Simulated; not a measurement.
# Is MgAu in the L11 ordering a stable metal?

The plan: relax MgAu in the L11 ordering, check its phonons, and, if the lattice is stable, compute its Eliashberg function and ρ(T).

Program: an electronic-structure code. Level of theory: DFT PBE, scalar-relativistic, plane waves, PAW. Results are calculated unless marked as measured.

The structure was built from a prototype and need not be the compound's stable phase.

### Step 1. Starting point

The structure is trigonal, space group R-3m (No. 166). Conventional cell: a = 3.053 Å, b = 3.053 Å, c = 14.956 Å, α = 90.00°, β = 90.00°, γ = 120.00°. Au has 6 Au at 3.05 Å and 6 Mg at 3.05 Å nearest. Nearest to Mg lie 6 Mg at 3.05 Å and 6 Au at 3.05 Å. Farther neighbours are not listed.

### Step 2. Relaxation

Lattice constant and positions set the bands and the force constants, so the cell is relaxed first.

input.yaml reads:

```yaml
crystal:
  lattice:
    - [4.31743, 2.15872, 2.15872]
    - [2.15872, 4.31743, 2.15872]
    - [2.15872, 2.15872, 4.31743]
  atoms:
    - { symbol: Au, position: [0.0, 0.0, 0.0] }
    - { symbol: Mg, position: [0.5, 0.5, 0.5] }
kpoints:
  mp_grid: { grid: [12, 12, 12] }
hamiltonian:
  xc: pbe
scf:
  occupations: { method: gaussian, width: 0.1 }
output:
  forces: true
  stress: true
  eigenvalues: true
  write_density: true
  write_potential: true
  elf: true
  volumetric_format: npy
relax:
  adjacent_minimum: "off"
  f_tol: 0.005
  max_steps: 80
  cell: { stress_tol: 0.05 }
```

On the command line:

```bash
> dft run input.yaml --threads 4 --pin off --max-ram 8192MiB --backend cpu --events-out ev --progress --plain --runs-dir out
```

Numbers of over 12 decimals in the logs are rounded to 6 here.

Log:

```text
basis.fft_grid_basis auto: the FFT boxes are laid along the combinations [[1, -1, 0], [0, 1, 0], [0, -1, 1]] of the cell's own vectors, 3.053, 5.288 and 3.053 Å long. The dense box has 24×36×24 points. Along the cell's own vectors, as sized, it would have 36×36×36, 2.25 times as many. Of the 12 symmetry operations that the crystal satisfies within crystal.symmetry.tolerance (time reversal apart; of a slab, those that [...]
Engine: dft, x86_64-unknown-linux-gnu
Pseudopotentials: kind: paw
Pseudopotential: Au, paw, valence charge 19, recommended cutoff 420 eV (normal), Au.paw
Pseudopotential: Mg, paw, valence charge 10, recommended cutoff 420 eV (normal), Mg.paw
Functional definition: PBE
  parameter kappa = 0.804
  parameter beta = 0.066725
  exchange = pbe_x(kappa = kappa, mu = beta*pi^2/3)
  correlation = pbe_c(beta = beta)
Crystal: 2 atoms, lattice volume = 40.239 Å³
Basis set: ecut = 420 eV, 803 PW (Γ), FFT grids on a1−a2, a2, −a2+a3, exchange–correlation on 48×72×48 points (8 copies of the dense FFT grid, shifted against one another)
Bands: 19, of which v1, the nominal top of the filled ones, is band 15 counted from 1 (14 counted from 0)
Symmetry: 12 space group operations
Space group: R-3m (ITA 166), of the structure as read, at distance tolerance 3.4e-5 Å
k-points: 189 of 1728
Non-local potential: Au, projectors of the file, l = 0: 3, l = 1: 2, l = 2: 2, l = 3: 1
Non-local potential: Mg, projectors of the file, l = 0: 3, l = 1: 2, l = 2: 1
PAW form: soft (Blöchl's): semilocal exchange-correlation on the pseudo side does not see the compensation charge
PAW one-centre angular grid: Au, 590 points (default); XC on 64 Gauss nodes
PAW one-centre angular grid: Mg, 110 points (default); XC on 64 Gauss nodes
Initial density: superposition of atomic densities (neutral atoms: chi_scale 0, normalization atom), corrected by the library's trained network
Initial wavefunctions: pseudopotential atomic-orbital guess
Functional: x = pbe(κ = 0.804, μ = 0.219515), c = pbe(β = 0.066725)
SCF iter   1: F=—  HF=-15073.651080 eV  |F-HF|=—  |Δ(HF+E_count)|=         —  Δρ=2.18e-3  dr2=1.79e-3  ethr=1.77e-3  ⟨swp⟩=5.0  Hψ=15099  notcnv=0
preconditioner: auto → Kerker (q_TF=auto, 2.583 Å⁻¹)  [metal: Δε(μ)=0.023 eV  Ē_g=9.602 eV  σ=0.100 eV  W_gap=0.13  n_scr=16 (ndim 8)  ℏωp=21.1 eV  f_vac=0.000  D(μ)=0.97/eV (n_scr^D=2)]
SCF iter   2: F=—  HF=-15073.651675 eV  |F-HF|=—  |Δ(HF+E_count)|=   5.95e-4  Δρ=1.08e-3  dr2=3.37e-4  ethr=6.17e-6  ⟨swp⟩=2.0  Hψ=6302  notcnv=0
SCF iter   3: F=—  HF=-15073.651632 eV  |F-HF|=—  |Δ(HF+E_count)|=   4.29e-5  Δρ=3.15e-4  dr2=4.19e-5  ethr=1.16e-6  ⟨swp⟩=1.4  Hψ=3920  notcnv=0
SCF iter   4: F=—  HF=-15073.651610 eV  |F-HF|=—  |Δ(HF+E_count)|=   2.22e-5  Δρ=7.98e-5  dr2=2.71e-6  ethr=1.44e-7  ⟨swp⟩=2.4  Hψ=6009  notcnv=0
SCF iter   5: F=—  HF=-15073.651610 eV  |F-HF|=—  |Δ(HF+E_count)|=   3.66e-7  Δρ=1.61e-5  dr2=1.12e-7  ethr=9.34e-9  ⟨swp⟩=1.7  Hψ=4507  notcnv=0
SCF iter   6: F=-15073.651610 eV  HF=-15073.651610 eV  |F-HF|=2.22e-9  |Δ(HF+E_count)|=   1.71e-8  Δρ=3.23e-6  dr2=5.76e-9  ethr=3.45e-10  ⟨swp⟩=8.7  Hψ=20482  notcnv=0
SCF 1 converged in 6 iterations: F = -15073.651610 eV  dr2 = 5.76e-9
  greatest PAW one-centre occupation: 1.000 electrons in one spin orbital (limit 2), on the Au atom at site 0 (counted from 0), in its partial waves of l = 0
relax step   1: F+E_penalty+E_count = -15073.65160952 eV  Δ(F+E_penalty+E_count) = +0.000e0 eV  max|allowed force component| = 1.578e-29 eV/Å  Δτ_max = 0.0000 Å  P = -5.080 GPa  Ω = 40.239 Å³  (6 SCF iters, dr2 threshold 1.00e-7 eV, accepted)
Crystal: 2 atoms, lattice volume = 38.078 Å³
Basis set: ecut = 420 eV, 729 PW (Γ), FFT grids on a1−a2, a2, −a2+a3, exchange–correlation on 48×72×48 points (8 copies of the dense FFT grid, shifted against one another)
Initial density: handed on by an earlier stage of this run
Initial wavefunctions: those handed on with the density
iter 1 solved again at ethr=2.18e-4 eV; its pass at ethr=3.10e-3 eV (dr2=6.32e-2 eV) is discarded
SCF iter   1: F=—  HF=-15073.794546 eV  |F-HF|=—  |Δ(HF+E_count)|=         —  Δρ=8.61e-3  dr2=6.24e-2  ethr=2.18e-4  ⟨swp⟩=1.0  Hψ=20154  notcnv=0
preconditioner: auto → Kerker (q_TF=auto, 2.607 Å⁻¹)  [metal: Δε(μ)=0.011 eV  Ē_g=9.847 eV  σ=0.100 eV  W_gap=0.06  n_scr=14 (ndim 8)  ℏωp=21.7 eV  f_vac=0.000  D(μ)=0.88/eV (n_scr^D=2)]
SCF iter   2: F=—  HF=-15073.782685 eV  |F-HF|=—  |Δ(HF+E_count)|=   1.19e-2  Δρ=3.61e-3  dr2=1.22e-2  ethr=2.15e-4  ⟨swp⟩=1.9  Hψ=3866  notcnv=0
SCF iter   3: F=—  HF=-15073.780225 eV  |F-HF|=—  |Δ(HF+E_count)|=   2.46e-3  Δρ=1.50e-3  dr2=1.75e-3  ethr=4.22e-5  ⟨swp⟩=1.6  Hψ=3821  notcnv=0
SCF iter   4: F=—  HF=-15073.779728 eV  |F-HF|=—  |Δ(HF+E_count)|=   4.97e-4  Δρ=3.36e-4  dr2=9.04e-5  ethr=6.04e-6  ⟨swp⟩=2.5  Hψ=6085  notcnv=0
SCF iter   5: F=—  HF=-15073.779698 eV  |F-HF|=—  |Δ(HF+E_count)|=   3.07e-5  Δρ=7.75e-5  dr2=2.71e-6  ethr=3.12e-7  ⟨swp⟩=1.6  Hψ=3849  notcnv=0
SCF iter   6: F=-15073.779698 eV  HF=-15073.779698 eV  |F-HF|=1.94e-8  |Δ(HF+E_count)|=   5.87e-8  Δρ=1.71e-5  dr2=9.52e-8  ethr=6.90e-10  ⟨swp⟩=7.8  Hψ=25574  notcnv=0
SCF 2 converged in 6 iterations: F = -15073.779698 eV  dr2 = 9.52e-8
relax step   2: F+E_penalty+E_count = -15073.77969768 eV  Δ(F+E_penalty+E_count) = -1.281e-1 eV  max|allowed force component| = 1.357e-28 eV/Å  Δτ_max = 0.0000 Å  P = -1.874 GPa  Ω = 38.078 Å³  energy of the carried Pulay correction = +3.766e-4 eV  (6 SCF iters, dr2 threshold 2.00e-7 eV, accepted)
Crystal: 2 atoms, lattice volume = 37.054 Å³
Basis set: ecut = 420 eV, 711 PW (Γ), FFT grids on a1−a2, a2, −a2+a3, exchange–correlation on 48×72×48 points (8 copies of the dense FFT grid, shifted against one another)
iter 1 solved again at ethr=3.19e-5 eV; its pass at ethr=3.10e-3 eV (dr2=9.24e-3 eV) is discarded
SCF iter   1: F=—  HF=-15073.846342 eV  |F-HF|=—  |Δ(HF+E_count)|=         —  Δρ=4.87e-3  dr2=8.39e-3  ethr=3.19e-5  ⟨swp⟩=2.2  Hψ=21447  notcnv=0
preconditioner: auto → Kerker (q_TF=auto, 2.619 Å⁻¹)  [metal: Δε(μ)=0.008 eV  Ē_g=10.200 eV  σ=0.100 eV  W_gap=0.05  n_scr=14 (ndim 8)  ℏωp=22.0 eV  f_vac=0.000  D(μ)=0.67/eV (n_scr^D=2)]
SCF iter   2: F=—  HF=-15073.844661 eV  |F-HF|=—  |Δ(HF+E_count)|=   1.68e-3  Δρ=2.48e-3  dr2=1.48e-3  ethr=2.89e-5  ⟨swp⟩=1.9  Hψ=4554  notcnv=0
SCF iter   3: F=—  HF=-15073.844403 eV  |F-HF|=—  |Δ(HF+E_count)|=   2.58e-4  Δρ=7.76e-4  dr2=1.50e-4  ethr=5.09e-6  ⟨swp⟩=2.0  Hψ=4616  notcnv=0
SCF iter   4: F=—  HF=-15073.844380 eV  |F-HF|=—  |Δ(HF+E_count)|=   2.29e-5  Δρ=1.35e-4  dr2=7.76e-6  ethr=5.17e-7  ⟨swp⟩=2.1  Hψ=5935  notcnv=0
SCF iter   5: F=—  HF=-15073.844378 eV  |F-HF|=—  |Δ(HF+E_count)|=   1.54e-6  Δρ=4.41e-5  dr2=1.02e-6  ethr=2.67e-8  ⟨swp⟩=2.6  Hψ=5027  notcnv=0
SCF iter   6: F=-15073.844378 eV  HF=-15073.844378 eV  |F-HF|=1.07e-8  |Δ(HF+E_count)|=   4.05e-7  Δρ=1.37e-5  dr2=5.60e-8  ethr=6.90e-10  ⟨swp⟩=9.5  Hψ=25432  notcnv=0
SCF 3 converged in 6 iterations: F = -15073.844378 eV  dr2 = 5.60e-8
relax step   3: F+E_penalty+E_count = -15073.84437777 eV  Δ(F+E_penalty+E_count) = -6.468e-2 eV  max|allowed force component| = 4.207e-29 eV/Å  Δτ_max = 0.0000 Å  P = +0.753 GPa  Ω = 37.054 Å³  energy of the carried Pulay correction = +5.864e-4 eV  (6 SCF iters, dr2 threshold 2.00e-7 eV, accepted)
[...]
relax step   4: F+E_penalty+E_count = -15073.87083222 eV  Δ(F+E_penalty+E_count) = -2.645e-2 eV  max|allowed force component| = 3.366e-29 eV/Å  Δτ_max = 0.0000 Å  P = +0.646 GPa  Ω = 37.774 Å³  energy of the carried Pulay correction = +5.018e-4 eV  (7 SCF iters, dr2 threshold 2.00e-7 eV, accepted)
[...]
relax step   5: F+E_penalty+E_count = -15073.89592601 eV  Δ(F+E_penalty+E_count) = -2.509e-2 eV  max|allowed force component| = 6.837e-29 eV/Å  Δτ_max = 0.0000 Å  P = +0.590 GPa  Ω = 38.860 Å³  energy of the carried Pulay correction = +3.843e-4 eV  (7 SCF iters, dr2 threshold 2.00e-7 eV, accepted)
[...]
relax step   6: F+E_penalty+E_count = -15073.89650902 eV  Δ(F+E_penalty+E_count) = -5.830e-4 eV  max|allowed force component| = 1.683e-29 eV/Å  Δτ_max = 0.0000 Å  P = -0.225 GPa  Ω = 39.245 Å³  energy of the carried Pulay correction = +3.198e-4 eV  (6 SCF iters, dr2 threshold 2.00e-7 eV, accepted)
[...]
relax step   7: F+E_penalty+E_count = -15073.89663089 eV  Δ(F+E_penalty+E_count) = -1.219e-4 eV  max|allowed force component| = 2.840e-29 eV/Å  Δτ_max = 0.0000 Å  P = -0.002 GPa  Ω = 39.107 Å³  energy of the carried Pulay correction = +3.410e-4 eV  (5 SCF iters, dr2 threshold 1.40e-7 eV, accepted)
[...]
relax step   8: F+E_penalty+E_count = -15073.89696774 eV  Δ(F+E_penalty+E_count) = -3.368e-4 eV  max|allowed force component| = 5.101e-29 eV/Å  Δτ_max = 0.0000 Å  P = +0.041 GPa  Ω = 39.107 Å³  stress off target by 5.08e-2 GPa  SCF on the basis re-selected at this cell (its energy is not comparable with the rows above)  (7 SCF iters)
[...]
relax step   9: F+E_penalty+E_count = -15073.89697295 eV  Δ(F+E_penalty+E_count) = -5.213e-6 eV  max|allowed force component| = 1.788e-29 eV/Å  Δτ_max = 0.0000 Å  P = +0.001 GPa  Ω = 39.144 Å³  energy of the carried Pulay correction = -5.732e-6 eV  (6 SCF iters, dr2 threshold 6.44e-9 eV, accepted)
iter 1 solved again at ethr=8.84e-9 eV; its pass at ethr=3.10e-3 eV (dr2=2.56e-6 eV) is discarded
SCF iter   1: F=—  HF=-15073.896975 eV  |F-HF|=—  |Δ(HF+E_count)|=         —  Δρ=2.70e-6  dr2=1.34e-9  ethr=8.84e-9  ⟨swp⟩=4.6  Hψ=27295  notcnv=0
preconditioner: auto → Kerker (q_TF=auto, 2.595 Å⁻¹)  [metal: Δε(μ)=0.023 eV  Ē_g=9.970 eV  σ=0.100 eV  W_gap=0.13  n_scr=14 (ndim 8)  ℏωp=21.4 eV  f_vac=0.000  D(μ)=0.67/eV (n_scr^D=2)]
SCF iter   2: F=—  HF=-15073.896978 eV  |F-HF|=—  |Δ(HF+E_count)|=   3.18e-6  Δρ=1.29e-6  dr2=2.72e-10  ethr=4.62e-12  ⟨swp⟩=2.3  Hψ=6459  notcnv=0
SCF iter   3: F=—  HF=-15073.896978 eV  |F-HF|=—  |Δ(HF+E_count)|=  1.04e-10  Δρ=4.34e-7  dr2=6.68e-11  ethr=1.00e-12  ⟨swp⟩=1.0  Hψ=3591  notcnv=0
SCF iter   4: F=-15073.896978 eV  HF=-15073.896978 eV  |F-HF|=3.64e-12  |Δ(HF+E_count)|=  1.46e-11  Δρ=1.07e-7  dr2=6.93e-12  ethr=1.00e-12  ⟨swp⟩=6.1  Hψ=15877  notcnv=0
SCF 10 converged in 4 iterations: F = -15073.896978 eV  dr2 = 6.93e-12
relax step  10: F+E_penalty+E_count = -15073.89697788 eV  Δ(F+E_penalty+E_count) = -4.930e-6 eV  max|allowed force component| = 3.576e-29 eV/Å  Δτ_max = 0.0000 Å  P = +0.001 GPa  Ω = 39.144 Å³  stress off target by 1.54e-2 GPa  SCF on the basis re-selected at this cell (its energy is not comparable with the rows above)  (4 SCF iters)
basis re-selected at this cell: Δ(F+E_penalty+E_count) = -4.930e-6 eV, ΔP = +0.000 GPa vs the last step (what re-selecting the basis moved, of the pressure what is left beyond the Pulay correction that the steps carried, after the strain that the cell walked since its last selection, with what the two solves' SCF thresholds leave and, on support functions, any second-order correction that the steps lacked; it is no m [...]
SCF converged after 4 iterations
Free energy (F): -15073.896978 eV
Harris-Foulkes:  -15073.896978 eV  (|F-HF|=3.64e-12)
Internal energy: -15073.893609 eV  (E = F + TS)
E sigma→0 (E₀):  -15073.895293 eV
Entropy (-TS):   -0.003369 eV (-1.685 meV/atom)
Fermi energy:    12.175401 eV
--- Per-component energies (eV) ---
  E_band       = -661.167203
  E_kinetic    = 681.125698
  E_local      = -3747.406118  (includes V_loc(G=0)·N_el)
  E_nonlocal   = 167.767420
  E_hartree    = 1470.066716
  E_xc         = -257.472483
  E_vxc        = -313.187464  (∫ρ·V_xc dr)
  E_paw        = -9998.681043  (= ΣΔE_a)
  E_vpaw       = -389.601605  (= ΣTr[D̂ρ^β])
  E_aug_tail   = 0.001385  (compensation charges beyond the density's cutoff)
  E_ewald      = -3389.295183
  E_smearing   = -0.003369  (= −TS)
  E_closure    = 0.000000  (closes the sum)
  Σ components = -15073.896978   (vs F -15073.896978, Δ=0.00e0)
--- Forces (eV/Å), atoms counted from 1 ---
  atom   1  Au     0.00000000     0.00000000    -0.00000000
  atom   2  Mg     0.00000000     0.00000000     0.00000000
  max |Σ_I F_I| component: 6.31e-29 eV/Å
--- Stress (GPa, compression-positive) ---
        0.000979      -0.008192      -0.008192
       -0.008192       0.000979      -0.008192
       -0.008192      -0.008192       0.000979
  P = ⅓ Tr σ = 0.0010 GPa (0.010 kbar)
--- Band table (eV; the first three rows and the last of 189) ---
  k-point 0: bands = [... 11 lower, 7.8987, 8.3173, 8.3173, 13.1401, 16.3479, 23.1267, 23.1267, 24.0697]
  k-point 1: bands = [... 11 lower, 7.9694, 8.2144, 8.3007, 13.2847, 16.4938, 21.6559, 22.7219, 23.4604]
  k-point 2: bands = [... 11 lower, 7.9746, 8.1436, 8.2819, 13.6317, 16.9442, 19.2885, 22.0825, 22.6075]
  k-point 188: bands = [... 11 lower, 7.8885, 7.9267, 8.4091, 8.4091, 21.8920, 22.1442, 22.1442, 24.9980]
--- Relaxed structure (8 steps of the walk, 8 accepted, 2 SCFs on fresh bases) ---
  F+E_penalty+E_count = -15073.89697788 eV   max|allowed force component| = 3.576e-29 eV/Å   (the final SCF, on the basis selected at the relaxed cell)
  cell:  # Å, volume = 39.1445 Å³
    - [3.946412, 1.608922, 1.608922]
    - [1.608922, 3.946412, 1.608922]
    - [1.608922, 1.608922, 3.946412]
  atoms:
    - { symbol: Au, position: [0, 0, 0] }
    - { symbol: Mg, position: [0.500000, 0.5, 0.500000] }
```

Run time: 14 s. Hardware: 4 threads of Intel Xeon Platinum 8488C (Sapphire Rapids), shared host; peak memory 0.49 GiB; 53 s of CPU time.

The steps of the relaxation:

```
step  energy less that of the first step (eV)  largest force component (eV/Å)  pressure (GPa)  volume (Å³)
   1                                   0.0000                          0.0000           -5.08        40.24
   2                                  -0.1281                          0.0000           -1.87        38.08
   3                                  -0.1928                          0.0000            0.75        37.05
   4                                  -0.2192                          0.0000            0.65        37.77
   5                                  -0.2443                          0.0000            0.59        38.86
   6                                  -0.2449                          0.0000           -0.22        39.24
   7                                  -0.2450                          0.0000            0.00        39.11
  8*                                  -0.2454                          0.0000            0.04        39.11
   9                                  -0.2454                          0.0000            0.00        39.14
 10*                                  -0.2454                          0.0000            0.00        39.14
```

Relaxation steps marked * repeat the geometry before them on a plane-wave basis chosen anew for their cell, so energy and pressure can jump there.

The run keeps the 12 symmetry operations that it works with, so distortions that break them were not tested.

| cell as run | before | after | change |
| --- | --- | --- | --- |
| a (Å) | 5.288 | 4.555 | -13.9 % |
| b (Å) | 5.288 | 4.555 | -13.9 % |
| c (Å) | 5.288 | 4.555 | -13.9 % |
| α (°) | 33.56 | 42.55 | +26.8 % |
| β (°) | 33.56 | 42.55 | +26.8 % |
| γ (°) | 33.56 | 42.55 | +26.8 % |
| volume (Å³/atom) | 20.12 | 19.57 | -2.7 % |

Final coordinates:

```xyz
2
Lattice="3.9464 1.6089 1.6089 1.6089 3.9464 1.6089 1.6089 1.6089 3.9464" Properties=species:S:1:pos:R:3 pbc="T T T"
Au    0.0000    0.0000    0.0000
Mg    3.5821    3.5821    3.5821
```

Numbers from this step:

```
pressure          : 9.79e-4 GPa
volume per atom   : 19.57 Å³
metallic on mesh  : yes
gap on the k-mesh : 0 eV
```

Electrostatic potential energy in the ac plane of the cell as run, not the conventional one, at fractional y = 0.500, with atoms of Mg within 0.2 Å of it. With pseudopotentials it is smooth inside the atoms' cores, unlike the true potential.

Ten even steps from '0' (-60 eV) to '9' (14 eV), each cell a mean:
```
99999999999999
99999999999999
99988999999999
99987789999999
99985347999999
99986102799999
99998300279999
99999720048999
99999973137999
99999998657899
99999999888899
99999999999999
99999999999999
99999999999999
```
Columns run along a (4.6 Å; values clipped at the 3rd and 97th percentile), rows up along c (4.6 Å). Atoms in or near the plane, at fractional coordinates: Mg at (0.50, 0.50).

ELF in the ac plane of the cell as run, not the conventional one, at fractional y = 0.500, with atoms of Mg within 0.2 Å of it. It is the smooth field of the valence electrons, not physical close to the nuclei.

Ten even steps from '0' (0.05) to '9' (0.40), each cell a mean:
```
87666543345678
75323554445567
75000135444556
65003302554455
55207982145444
45405989315443
34521966922543
33451296880354
44444129993155
54445411573036
65544452000026
76554445420036
87654434555557
88765433456778
```
Columns run along a (4.6 Å), rows up along c (4.6 Å). Atoms in or near the plane, at fractional coordinates: Mg at (0.50, 0.50).

Valence density in the ac plane of the cell as run, not the conventional one, at fractional y = 0.500, with atoms of Mg within 0.2 Å of it. It is the smooth field of the valence electrons, not physical close to the nuclei.

Ten steps, logarithmic in the rise over the least value, from '0' (0 e/Å³) to '9' (25 e/Å³), each cell a mean:
```
00000000000000
00000000000000
00000000000000
00002200000000
00004651000000
00003797200000
00001699710000
00000279950000
00000026762000
00000001342000
00000000000000
00000000000000
00000000000000
00000000000000
```
Columns run along a (4.6 Å), rows up along c (4.6 Å). Atoms in or near the plane, at fractional coordinates: Mg at (0.50, 0.50).

The largest force is now zero by symmetry and the largest stress component 0.0082 GPa.

(Continued in part 2 of 3.)

[Logs are printed without paths, hosts, clocks, repeated set-up lines and the standing remarks that a program may print on its own settings, such as how far it seeks lower states.]

[Hosts, paths, dates, database ids (printed as entryN), source tags and the programs' standing remarks are cut or masked in the printed files.]
